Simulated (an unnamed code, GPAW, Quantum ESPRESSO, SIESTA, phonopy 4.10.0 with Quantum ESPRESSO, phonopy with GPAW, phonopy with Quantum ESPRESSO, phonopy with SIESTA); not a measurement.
## BeH2 (Fm-3m): phonons from several programs

Wanted: supercells of BeH2 (Fm-3m) of one size, with several sources of forces.

Method: DFT LDA, plane waves, GBRV ultrasoft pseudopotentials (first level), in Quantum ESPRESSO 7.5.

The structure was built from a prototype and need not be the compound's stable phase.

### 1. Starting point

It takes space group Fm-3m (No. 225, cubic). The conventional cell has a = 4.401 Å, b = 4.401 Å, c = 4.401 Å, α = 90.00°, β = 90.00°, γ = 90.00°. Be has 8 H at 1.91 Å nearest. H has 4 Be at 1.91 Å nearest. Farther neighbours are not listed.

As a file:

```cif
data_structure
_symmetry_space_group_name_H-M 'Fm-3m'
_symmetry_Int_Tables_number 225
_cell_length_a 4.4006
_cell_length_b 4.4006
_cell_length_c 4.4006
_cell_angle_alpha 90.000
_cell_angle_beta 90.000
_cell_angle_gamma 90.000
_cell_volume 85.22
loop_
_atom_site_label
_atom_site_type_symbol
_atom_site_symmetry_multiplicity
_atom_site_Wyckoff_symbol
_atom_site_fract_x
_atom_site_fract_y
_atom_site_fract_z
_atom_site_occupancy
Be1 Be 4 a 0.00000 0.00000 0.00000 1
H1 H 8 c 0.25000 0.75000 0.75000 1
```

### 2. A probe with smearing

A cheap run with smearing and empty bands tells whether the crystal has a gap, which sets the smearing width and the k meshes later on.

This step: DFT LDA, scalar-relativistic, plane waves, PAW; PAW set soft_1 (unnamed code).

Input file input.yaml:

```yaml
crystal:
  lattice:
    - [0.0, 2.20028, 2.20028]
    - [2.20028, 0.0, 2.20028]
    - [2.20028, 2.20028, 0.0]
  atoms:
    - { symbol: Be, position: [0.0, 0.0, 0.0] }
    - { symbol: H, position: [0.25, 0.25, 0.25] }
    - { symbol: H, position: [0.75, 0.75, 0.75] }
kpoints:
  mp_grid: { grid: [8, 8, 8] }
hamiltonian:
  xc: lda
  pseudopotentials: { kind: paw, paw: { folder: soft_1 }, xc_functional: pbe }
scf:
  occupations: { method: gaussian, width: 0.1 }
output:
  forces: true
  stress: true
  eigenvalues: true
```

Started as:

```
$ dft run input.yaml --threads 4 --pin off --max-ram 9216MiB --backend cpu --events-out ev --progress --plain --runs-dir out
```

Numbers of over 12 decimals in the logs are rounded to 6 here.

The program printed:

```text
Engine: dft, aarch64-unknown-linux-gnu
Pseudopotentials: kind: paw
Pseudopotential: Be, paw, valence charge 2, recommended cutoff 420 eV (normal), soft_1/Be.paw
Pseudopotential: H, paw, valence charge 1, recommended cutoff 420 eV (normal), soft_1/H.paw
Functional definition: SPW92
  exchange = slater_x
  correlation = pw_c
Crystal: 3 atoms, lattice volume = 21.304 Å³
Basis set: ecut = 420 eV, 411 PW (Γ)
Bands: 6, of which v1, the nominal top of the filled ones, is band 2 counted from 1 (1 counted from 0)
Symmetry: 48 space group operations
Space group: Fm-3m (ITA 225), of the structure as read, at distance tolerance 2.8e-5 Å
k-points: 29 of 512
Non-local potential: Be, projectors of the file, l = 0: 2, l = 1: 2, l = 2: 1
Non-local potential: H, projectors of the file, l = 0: 2, l = 1: 1
PAW form: soft (Blöchl's): semilocal exchange-correlation on the pseudo side does not see the compensation charge
[...]
E_ewald      = -59.070506
  E_core_change = 0.030287  (= ΣΔE_core)
  E_smearing   = -0.002239  (= −TS)
  E_closure    = 0.000000  (closes the sum)
  Σ components = -117.816695   (vs F -117.816695, Δ=0.00e0)
--- Forces (eV/Å), atoms counted from 1 ---
  atom   1  Be    -0.00000000     0.00000000    -0.00000000
  atom   2  H     -0.00000000     0.00000000    -0.00000000
  atom   3  H     -0.00000000    -0.00000000    -0.00000000
  max |Σ_I F_I| component: 2.89e-19 eV/Å
--- Stress (GPa, compression-positive) ---
      -19.873226       0.000000       0.000000
        0.000000     -19.873226       0.000000
       -0.000000       0.000000     -19.873226
  P = ⅓ Tr σ = -19.8732 GPa (-198.732 kbar)
--- Band table (eV; the first three rows and the last of 29) ---
  k-point 0: bands = ["-7.7708", "6.2363", "10.6884", "10.6884", "10.6884", "16.1912"]
  k-point 1: bands = ["-7.4665", "5.3388", "9.6533", "10.3325", "10.3325", "16.8136"]
  k-point 2: bands = ["-6.5552", "2.6972", "9.4784", "9.7161", "9.7161", "15.0405"]
  k-point 28: bands = ["-1.4422", "-1.4422", "3.7054", "3.8810", "12.8136", "12.8136"]
[key lines of the parts left out:]
SCF converged after 7 iterations
Free energy (F): -117.816695 eV
Fermi energy:    3.596803 eV
```

Elapsed: 1.2 s, on 4 threads of Arm Neoverse V1, shared host; peak memory 0.3 GiB; 1.5 s of CPU time.

Numbers from this step:

```
pressure          : -19.87 GPa
volume per atom   : 7.101 Å³
gap on the k-mesh : 0 eV
```

No gap opens on this mesh, so smearing is kept; the start stands at -20 GPa.

### 3. Relaxing the cell, Quantum ESPRESSO LDA

A level has its own equilibrium cell, which is sought here; levels that aren't relaxed below take the first one's cell. Plane waves with GBRV ultrasoft potentials: the basis doesn't move with the atoms and converges with the cutoff.

This step: DFT LDA, plane waves, GBRV ultrasoft pseudopotentials (Quantum ESPRESSO 7.5).

Input file relax.py:

```python
import os
import numpy as np
from ase.io import read, write
from ase.calculators.espresso import Espresso, EspressoProfile
from ase.constraints import FixSymmetry
from ase.optimize import BFGS
from ase.filters import FrechetCellFilter

def calculator(label):
    return Espresso(profile=EspressoProfile(command='mpirun -n 4 pw.x -nk 4', pseudo_dir=os.path.abspath('pseudo')), directory=label,
                    pseudopotentials={'Be': 'Be.upf', 'H': 'H.upf'}, kpts=(16, 16, 16),
                    input_data=dict(ecutwfc=61.0, ecutrho=366.0, occupations='smearing', smearing='fd', degauss=0.00735, conv_thr=1e-10,
                                    mixing_beta=0.7, electron_maxstep=200, tprnfor=True, tstress=True))

atoms = read('POSCAR')
atoms.set_constraint(FixSymmetry(atoms, symprec=1e-3))
atoms.calc = calculator('relax')
opt = BFGS(FrechetCellFilter(atoms), trajectory='relax.traj')
if not opt.run(fmax=0.002, steps=80):
    raise RuntimeError('relaxation not converged')
print('cell', atoms.cell.cellpar().round(4), 'volume per atom', round(atoms.get_volume() / len(atoms), 4))
```

Input file POSCAR:

```
Be H 
 1.0000000000000000
     0.0000000000000000    2.2002799999999998    2.2002799999999998
     2.2002799999999998    0.0000000000000000    2.2002799999999998
     2.2002799999999998    2.2002799999999998    0.0000000000000000
 Be  H  
   1   2
Direct
  0.0000000000000000  0.0000000000000000 -0.0000000000000000
  0.2500000000000000  0.2500000000000000  0.2500000000000000
  0.7500000000000000  0.7500000000000000  0.7500000000000001
```

Started as:

```
$ python relax.py
```

The program printed:

```text
[clock times left out]
Step          Energy          fmax
BFGS:    0     -410.487292        0.879801
BFGS:    1     -410.520002        0.855169
BFGS:    2     -410.902739        0.401417
BFGS:    3     -410.986378        0.103718
BFGS:    4     -410.991531        0.009000
BFGS:    5     -410.991570        0.000169
cell [ 2.7634  2.7634  2.7634 60.     60.     60.    ] volume per atom 4.974
```

The steps of the relaxation:

```tsv
step	energy less that of the first step (eV)	volume (Å³)
1	0.0000	21.30
2	-0.0327	21.04
3	-0.4154	17.22
4	-0.4991	14.43
5	-0.5042	14.97
6	-0.5043	14.92
```

```tsv
conventional cell, symmetrised	before	after	change
a (Å)	4.401	3.908	-11.2 %
b (Å)	4.401	3.908	-11.2 %
c (Å)	4.401	3.908	-11.2 %
volume (Å³/atom)	7.10	4.97	-30.0 %
```

The relaxed structure:

```
Be H
1.0
     0.00000    1.95403    1.95403
     1.95403    0.00000    1.95403
     1.95403    1.95403    0.00000
Be H
1 2
Direct
  0.00000 0.00000 0.00000
  0.25000 0.25000 0.25000
  0.75000 0.75000 0.75000
```

Numbers from this step:

* volume per atom: 4.974 Å³

The cutoff is raised for this step, since the stress converges more slowly than the forces and a low one would shrink the cell.

### 4. Forces on displaced supercells, Quantum ESPRESSO LDA (own cell)

Moving one atom of a 2×2×2 supercell by 0.02 Å and reading all forces gives a row of force constants; symmetry keeps the number of cells small.

Input file forces.py:

```python
import os
import numpy as np
from ase.io import read, write
from ase.calculators.espresso import Espresso, EspressoProfile
from glob import glob

def calculator(label):
    return Espresso(profile=EspressoProfile(command='mpirun -n 4 pw.x -nk 4', pseudo_dir=os.path.abspath('pseudo')), directory=label,
                    pseudopotentials={'Be': 'Be.upf', 'H': 'H.upf'}, kpts=(7, 7, 7),
                    input_data=dict(ecutwfc=45.0, ecutrho=270.0, occupations='smearing', smearing='fd', degauss=0.00735, conv_thr=1e-10,
                                    mixing_beta=0.7, electron_maxstep=200, tprnfor=True, tstress=False))

forces = []
for name in sorted(glob('POSCAR-*')):
    atoms = read(name, format='vasp')
    atoms.calc = calculator(name.replace('POSCAR', 'disp'))
    forces.append(atoms.get_forces())
    print(name, 'energy', round(atoms.get_potential_energy(), 6), 'eV  largest force', round(float(abs(forces[-1]).max()), 5), 'eV/A', flush=True)
np.save('forces.npy', np.array(forces))
```

Input file POSCAR:

```
Be H 
 1.0000000000000000
     0.0000000000000000    1.9540298999999997    1.9540298999999990
     1.9540298999999992    0.0000000000000000    1.9540298999999992
     1.9540298999999992    1.9540298999999997    0.0000000000000000
 Be  H  
   1   2
Direct
  0.0000000000000000  0.0000000000000000 -0.0000000000000000
  0.2500000000000000  0.2500000000000000  0.2500000000000000
  0.7499999999999999  0.7500000000000000  0.7500000000000000
```

Input file displace.py:

```python
import phonopy
from phonopy.interface.calculator import read_crystal_structure, write_supercells_with_displacements

cell, info = read_crystal_structure('POSCAR', interface_mode='vasp')
ph = phonopy.Phonopy(cell, supercell_matrix=[2, 2, 2], primitive_matrix='P')
ph.generate_displacements(distance=0.02)
write_supercells_with_displacements('vasp', ph.supercell, ph.supercells_with_displacements)
ph.save('phonopy_disp.yaml')
print(len(ph.supercells_with_displacements), 'displaced supercells of', len(ph.supercell), 'atoms')
```

Started as:

```
$ python displace.py
$ python forces.py
```

The program printed:

```text
POSCAR-001 energy -3287.920177 eV  largest force 0.01868 eV/A
POSCAR-002 energy -3287.919879 eV  largest force 0.03943 eV/A
```

The largest force components lie between 0.019 and 0.039 eV/Å. The forces are taken at 45 Ry, well under the cutoff of the relaxation, so they carry a larger basis error.

### 5. Force constants by phonopy, Quantum ESPRESSO LDA (own cell)

Forces over shifts give the constants, symmetry fills in the rest, and the drift of the forces is removed so that the acoustic modes vanish at Γ. Only wavevectors that fit the supercell are exact.

Input file phonons.py:

```python
import numpy as np
import phonopy

ph = phonopy.load('phonopy_disp.yaml', produce_fc=False, is_nac=False)
f = np.load('forces.npy')
ph.forces = f - f.mean(axis=1, keepdims=True)
ph.produce_force_constants()
ph.symmetrize_force_constants()
ph.run_mesh([2, 2, 2], is_gamma_center=True)
for q, w, x in zip(ph.mesh.qpoints, ph.mesh.weights, ph.mesh.frequencies):
    print('q', np.round(q, 4), 'weight', w, 'THz', np.round(x, 3))
ph.run_mesh([15, 15, 15], is_gamma_center=True)
ph.run_thermal_properties(temperatures=[100, 300], cutoff_frequency=0.05)
for t, F, S, C in zip(*ph.thermal_properties.thermal_properties):
    print(f'T {t:.0f} K  F {F:.3f} kJ/mol  S {S:.3f} J/K/mol  Cv {C:.3f} J/K/mol')
```

Started as:

```
$ python phonons.py
```

The program printed:

```text
q [0. 0. 0.] weight 1 THz [-0.     0.     0.    14.153 14.153 14.153 36.548 36.548 36.548]
q [-0.5  0.   0. ] weight 4 THz [ 1.774  1.774  6.904 24.013 27.817 31.002 31.002 31.332 31.332]
q [-0.5 -0.5  0. ] weight 3 THz [-45.069 -12.927 -12.927  -6.446  -6.446  13.754  39.28   39.28   41.092]
T 100 K  F 30.937 kJ/mol  S 5.604 J/K/mol  Cv 8.156 J/K/mol
T 300 K  F 28.147 kJ/mol  S 22.119 J/K/mol  Cv 23.798 J/K/mol
```

Numbers from this step:

```yaml
share_of_modes_beyond_3i_cm_minus1_on_the_dense_interpolated_mesh: 0.2697
lowest_frequency_on_the_path: -1503 cm⁻¹
highest_optical_zone_centre_mode_no_lo_to_term: 1219 cm⁻¹
lowest_optical_zone_centre_mode: 472.1 cm⁻¹
lowest_mode_on_the_q_mesh_acoustic_ones_at_the_zone_centre_apart: -1503 cm⁻¹
```

No LO-TO term; unit eigenvectors of the mass-weighted matrix. Modes at Γ, with each element's share of the kinetic energy:

```tsv
mode	frequency (cm⁻¹)	symmetry	Be %	H %
1	0.0	T1u	82	18
2	0.0	T1u	82	18
3	0.0	T1u	82	18
4	472.1	T1u	18	82
5	472.1	T1u	18	82
6	472.1	T1u	18	82
7	1219.1	T2g	0	100
8	1219.1	T2g	0	100
9	1219.1	T2g	0	100
```

Displacements in mode 5 (472.1 cm⁻¹), the largest set to 1:
```
Be1  0.01 -0.22 -0.08
H2  -0.04  1.00  0.35
H3  -0.04  1.00  0.35
```

Displacements in mode 8 (1219.1 cm⁻¹), the largest set to 1:
```
Be1  0.00  0.00  0.00
H2  -0.29  1.00  0.24
H3   0.29 -1.00 -0.24
```

Frequencies (cm⁻¹) at each irreducible wavevector; negative means imaginary. Frequencies by wavevector:

```tsv
q (fractions)	star	mode 1	mode 2	mode 3	mode 4	mode 5	mode 6	mode 7	mode 8	mode 9
0 0 0	1	0	0	0	472.1	472.1	472.1	1219	1219	1219
-0.5 0 0	4	59.19	59.19	230.3	801	927.9	1034	1034	1045	1045
-0.5 -0.5 0	3	-1503	-431.2	-431.2	-215	-215	458.8	1310	1310	1371
```

Phonopy, no LO-TO term. Phonon branches along the path, in cm⁻¹:

```tsv
point	branch 1	branch 2	branch 3	branch 4	branch 5	branch 6	branch 7	branch 8	branch 9
Γ	0	0	0	472	472	472	1219	1219	1219
halfway	-496	-203	-203	339	420	420	1086	1319	1319
X	-1503	-431	-431	-215	-215	459	1310	1310	1371
halfway	-1436	-407	-364	-203	-178	437	1293	1307	1382
U	-1245	-298	-166	61	159	378	1241	1290	1404
jump to K	-1245	-298	-166	61	159	378	1241	1290	1404
halfway	-251	137	235	332	850	875	955	978	1364
Γ	0	0	0	472	472	472	1219	1219	1219
halfway	114	114	164	653	762	762	1086	1159	1159
L	59	59	230	801	928	1034	1034	1045	1045
halfway	-654	-584	-127	218	292	952	979	1320	1342
W	-1058	-1022	-204	282	282	951	951	1378	1404
halfway	-1373	-647	-209	-98	387	429	1228	1343	1389
X	-1503	-431	-431	-215	-215	459	1310	1310	1371
```

The phonon branches as a text plot (rows in cm⁻¹):

```
   1357 |     *********************                  ************
   1236 |*****  **      ******     *********        **       ***
   1114 |  *   *            ****  ***     ******* **        *
    992 |   * *               *****          ***************
    870 |    *                 ***           *** **        *
    749 |   **                ** **        *********        *
    627 |  *                 **    *     ****      **
    505 |******     ***     **    ********          *        * **
    384 |      *****   *****    **                          ***
    262 |   ***  *          ******             ***** *******  *
    140 | **      *       *** *******   ********   **       *
     18 |**                  *       ****       *****        *
   -103 |  ***     *    *****     ***                **       *
   -225 |     ****  ******      **                     **********
   -347 |         **   ***     *                     *         *
   -469 |      *    ****                             *         **
   -590 |                     *                       *       *
   -712 |                                             *      *
   -834 |       *            *                         *    *
   -956 |                   *                           ** *
  -1077 |        *        **                              **
  -1199 |                                                   *
  -1321 |         *      *                                   *
  -1442 |          ******                                     ***
         Γ           X  U|K            Γ         L        W     X
```

Phonopy on the run's constants, 21x21x21 mesh, Gaussian sigma 21.3 cm-1. Phonon density of states against wavenumber; read off at these points; values in 1/cm⁻¹/cell:

```tsv
wavenumber (cm⁻¹)	Be	H
-1500.0	0	8.3e-5
-1400.0	0	3.9e-4
-1300.0	0	4.8e-4
-1200.0	0	6.7e-4
-1100.0	0	8.3e-4
-1000.0	0	9.5e-4
-900.0	0	0.00106
-800.0	0	0.00126
-700.0	1.0e-5	0.00105
-600.0	1.0e-5	0.00114
-500.0	3.7e-5	0.00129
-400.0	9.4e-5	0.00120
-300.0	4.3e-4	0.00111
-200.0	0.00547	7.6e-4
-158.1	0.00687	7.8e-4
-100.0	0.00470	3.4e-4
0.0	0.00108	6.9e-5
85.1	0.00384	3.4e-4
100.0	0.00382	3.3e-4
200.0	0.00586	7.0e-4
216.1	0.00672	7.9e-4
300.0	0.00612	0.00106
400.0	0.00291	0.00181
500.0	3.7e-4	0.00277
600.0	1.3e-4	0.00260
700.0	6.0e-5	0.00265
800.0	3.0e-5	0.00258
900.0	2.0e-5	0.00305
1000.0	1.0e-5	0.00367
1100.0	1.0e-5	0.00433
1200.0	1.0e-5	0.00598
1300.0	2.0e-5	0.0103
1320.0	3.0e-5	0.0112
1400.0	0	0.00633
```

The thermal lines of the log leave the imaginary modes out and are not taken as results.

The lowest mode on the 2×2×2 mesh, acoustic ones at Γ apart, is imaginary, 1503i cm⁻¹.

### 6. The level's own cell, GPAW LDA

A level has its own equilibrium cell, which is sought here; levels that aren't relaxed below take the first one's cell. Plane waves don't move with the atoms and converge with the cutoff; the PAW setups add fixed atomic parts.

This step: DFT LDA, scalar-relativistic, plane waves, GPAW PAW setups (GPAW 26.7.0).

Input file relax.py:

```python
import os
import numpy as np
from ase.io import read, write
from gpaw import GPAW, PW, FermiDirac
from ase.constraints import FixSymmetry
from ase.optimize import BFGS
from ase.filters import FrechetCellFilter

def calculator(label):
    return GPAW(mode=PW(850), xc='LDA', kpts={'size': (18, 18, 18), 'gamma': True}, occupations=FermiDirac(0.1),
                convergence={'forces': 1e-4, 'density': 1e-7}, maxiter=200, txt=label + '.txt')

atoms = read('POSCAR')
atoms.set_constraint(FixSymmetry(atoms, symprec=1e-3))
atoms.calc = calculator('relax')
opt = BFGS(FrechetCellFilter(atoms), trajectory='relax.traj')
if not opt.run(fmax=0.002, steps=80):
    raise RuntimeError('relaxation not converged')
print('cell', atoms.cell.cellpar().round(4), 'volume per atom', round(atoms.get_volume() / len(atoms), 4))
```

POSCAR is that of step 4.

Started as:

```
$ mpirun -n 4 gpaw python relax.py
```

The program printed:

```text
[clock times left out]
Step          Energy          fmax
BFGS:    0      -10.022493        0.028150
BFGS:    1      -10.022527        0.026896
BFGS:    2      -10.022897        0.000164
cell [ 2.7717  2.7717  2.7717 60.     60.     60.    ] volume per atom 5.0191
cell [ 2.7717  2.7717  2.7717 60.     60.     60.    ] volume per atom 5.0191
cell [ 2.7717  2.7717  2.7717 60.     60.     60.    ] volume per atom 5.0191
cell [ 2.7717  2.7717  2.7717 60.     60.     60.    ] volume per atom 5.0191
```

Relaxation path:

```tsv
step	energy less that of the first step (eV)	volume (Å³)
1	0.0000	14.92
2	0.0000	14.93
3	-0.0004	15.06
```

```tsv
conventional cell, symmetrised	before	after	change
a (Å)	3.908	3.920	+0.3 %
b (Å)	3.908	3.920	+0.3 %
c (Å)	3.908	3.920	+0.3 %
volume (Å³/atom)	4.97	5.02	+0.9 %
```

Final coordinates:

```
CELL_PARAMETERS angstrom
0.00000 1.95992 1.95992
1.95992 0.00000 1.95992
1.95992 1.95992 0.00000
ATOMIC_POSITIONS crystal
Be 0.00000 0.00000 0.00000
H 0.25000 0.25000 0.25000
H 0.75000 0.75000 0.75000
```

Worked out from the results:

* volume per atom: 5.019 Å³

Its volume is 0.9 % above that of the first level. The cutoff is raised for this step, since the stress converges more slowly than the forces and a low one would shrink the cell.

### 7. Displaced cells, GPAW LDA (own cell)

Input file forces.py:

```python
import os
import numpy as np
from ase.io import read, write
from gpaw import GPAW, PW, FermiDirac
from glob import glob
from ase.parallel import parprint, world

def calculator(label):
    return GPAW(mode=PW(650), xc='LDA', kpts={'size': (8, 8, 8), 'gamma': True}, occupations=FermiDirac(0.1),
                convergence={'forces': 1e-4, 'density': 1e-7}, maxiter=200, txt=label + '.txt')

forces = []
for name in sorted(glob('POSCAR-*')):
    atoms = read(name, format='vasp')
    atoms.calc = calculator(name.replace('POSCAR', 'disp'))
    forces.append(atoms.get_forces())
    parprint(name, 'energy', round(atoms.get_potential_energy(), 6), 'eV  largest force', round(float(abs(forces[-1]).max()), 5), 'eV/A', flush=True)
if world.rank == 0:
    np.save('forces.npy', np.array(forces))
```

Input file POSCAR:

```
Be H 
 1.0000000000000000
     0.0000000000000000    1.9599177999999977    1.9599177999999979
     1.9599177999999988    0.0000000000000000    1.9599177999999986
     1.9599177999999988    1.9599177999999984    0.0000000000000000
 Be  H  
   1   2
Direct
  0.0000000000000000  0.0000000000000000  0.0000000000000000
  0.2500000000000000  0.2500000000000000  0.2500000000000000
  0.7500000000000000  0.7500000000000001  0.7499999999999999
```

displace.py is that of step 4.

Started as:

```
$ python displace.py
$ mpirun -n 4 gpaw python forces.py
```

The program printed:

```text
POSCAR-001 energy -80.103359 eV  largest force 0.01944 eV/A
POSCAR-002 energy -80.103086 eV  largest force 0.03813 eV/A
```

Worked out from the results:

* net force left over, by displaced cell: 0, 0 eV/Å

The largest force components lie between 0.019 and 0.038 eV/Å. The forces are taken at 650 eV, well under the cutoff of the relaxation, so they carry a larger basis error.

[end of part 1 of 3]

[Host names and launcher messages were left out of these logs when they were recorded.]

[Logs are printed without paths, hosts, clocks, repeated set-up lines and the standing remarks that a program may print on its own settings, such as how far it seeks lower states.]

[Hosts, paths, dates, database ids (printed as entryN), source tags and the programs' standing remarks are cut or masked in the printed files.]
